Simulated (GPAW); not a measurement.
```cif
data_sb
_symmetry_space_group_name_H-M 'P 1'
_symmetry_Int_Tables_number 1
_cell_length_a 4.1115
_cell_length_b 4.1115
_cell_length_c 15.6355
_cell_angle_alpha 90.000
_cell_angle_beta 90.000
_cell_angle_gamma 120.000
_cell_volume 228.90
loop_
_atom_site_label
_atom_site_type_symbol
_atom_site_fract_x
_atom_site_fract_y
_atom_site_fract_z
_atom_site_occupancy
Sb1 Sb 0.66667 0.33333 0.44770 1
Sb2 Sb 0.33333 0.66667 0.55230 1
_calc_subject 'Work function of antimonene monolayer at several levels'
_calc_method 'GPAW, PAW setups; slab in vacuum (and 2 further levels or steps)'
_calc_program 'GPAW 26.7.0'
_calc_settings_of_one_run 'mode pw, cutoff 400 eV, PBE, k mesh (9, 9), fermi-dirac smearing, smearing width 0.05 eV, nbands 160, dipole on, probe 4.8 Å, vac 7 Å'
_calc_cost '10 runs, 4.6 min in all on 1 thread of Arm Neoverse V2, shared host (the runs of this entry)'
_calc_notes 'Work functions of a gapped slab move with the place of the Fermi level in the gap; over the runs without a planted fault the highest filled level on the mesh lies 4.69 (lcao) to 5.15 eV (vdW-DF2) under the upper vacuum level. The layer’s cell and atoms come from the relaxation; spin-orbit coupling and temperature are left out.'
_calc_work_function_both_faces_fermi_level_placed_in_the_gap_by_the_smearing '4.23 eV'
_calc_ionisation_energy_from_the_upper_face_highest_filled_level_on_the_mesh '4.85 eV'
_calc_electron_affinity_from_the_upper_face_lowest_empty_kohn_sham_level_on_the_mesh '3.55 eV'
_calc_dipole_along_the_normal '-4.2e-5 e Å, near the numerical noise'
```

[Logs are printed without paths, hosts, clocks, repeated set-up lines and the standing remarks that a program may print on its own settings, such as how far it seeks lower states.]

[Hosts, paths, dates, database ids (printed as entryN), source tags and the programs' standing remarks are cut or masked in the printed files.]
